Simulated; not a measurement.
# TiGe (model cell, started as zinc blende), mode at q = (0.25, -0.5, -0.25) of 30.6i cm⁻¹, pattern of space group no. 122: energy from the parent against largest atomic shift, fitted and tested on a withheld row

System: TiGe (model cell, started as zinc blende), mode at q = (0.25, -0.5, -0.25) of 30.6i cm⁻¹, pattern of space group no. 122, 4 Ti and 4 Ge in the cell. Cell as run: a = 5.846, b = 5.846, c = 7.160 Å, angles 65.9, 65.9, 90.0°, 8 atoms. From the study “TiGe (model cell, started as zinc blende): a soft mode frozen in”.

Method: DFT PBE, scalar-relativistic, plane waves, PAW. Settings shared by all rows: cutoff 420 eV, Gaussian occupations, smearing width 0.01 eV. Each path keeps the symmetry of its pattern, so a lower phase may lie along a pattern not tried. The volume moved by more than a tenth on the k mesh of the start, so the energy gain is rough. The starting cell was built on a prototype and not taken from a measurement, so the phase need not exist.

The table, with one value held back:

| largest atomic shift (Å) | energy from the parent (meV/atom) |
| --- | --- |
| 0 | 0.00 |
| 0.04 | -0.16 |
| 0.08 | -0.68 |
| 0.14 | -2.56 |
| 0.22 | -8.96 |
| 0.32 | -25.82 |
| 0.45 | ? |
| 0.6 | -99.81 |

**Question.** Fit the rows given and predict the energy from the parent at largest atomic shift = 0.45 Å.

**Law.** Measured from the parent, where it is zero, the energy is expanded in even powers of the amplitude, as for a mode whose two signs are alike. In symbols, E = c2 u² + c4 u⁴ + c6 u⁶, with energy from the parent in meV/atom.

**Fit.** Least squares on 6 rows gives c2 = -102.12, c4 = -1856.88 and c6 = 3806.68.

| largest atomic shift (Å) | computed | fit | computed − fit |
| --- | --- | --- | --- |
| 0.04 | -0.16 | -0.168 | 0.008 |
| 0.08 | -0.68 | -0.729 | 0.049 |
| 0.14 | -2.56 | -2.686 | 0.126 |
| 0.22 | -8.96 | -8.861 | -0.099 |
| 0.32 | -25.82 | -25.840 | 0.020 |
| 0.6 | -99.81 | -99.810 | 0.000 |

The quadratic term is negative, so the parent is unstable along this mode; the fit's minimum lies at u = 0.592 Å, 100 meV/atom down.

**Prediction.** At largest atomic shift = 0.45 Å the law predicts -65.213 meV/atom. The computed value is -58.71 meV/atom, 6.503 above the prediction (10.0 % of it). The row lies between fitted rows, so this is an interpolation. The miss is 94 times the rms residual of the fit, 0.069.

So the prediction fails: the law follows the fitted rows but not this one.

Measured cost of this study's runs, whether or not they are used above (PBE, TiGe, cutoff 420 eV), all on 4 threads of Arm Neoverse N1, shared host:

| run | atoms | k-mesh | q-mesh | runs | wall time |
| --- | --- | --- | --- | --- | --- |
| SCF | 2 | 6×6×6 | – | 1 | 0.83 s |
| cell relaxation | 2 | 10×10×10 | – | 3 | 4.7 to 11 s each |
| cell relaxation | 2 | 12×12×12 | – | 1 | 9.5 s |
| DFPT phonons | 2 | 12×12×12 | – | 1 | 23 s |
| DFPT phonons | 2 | 12×12×12 | 4×4×4 | 1 | 12 min |
| SCF | 8 | 8×6×8 | – | 8 | 68 to 81 s each |
| SCF | 8 | 6×6×6 | – | 16 | 13 to 20 s each |
| cell relaxation | 8 | 6×6×6 | – | 1 | 6.3 min |
| cell relaxation | 8 | 8×8×8 | – | 1 | 2.6 min |

[Hosts, paths, dates, database ids (printed as entryN), source tags and the programs' standing remarks are cut or masked in the printed files.]
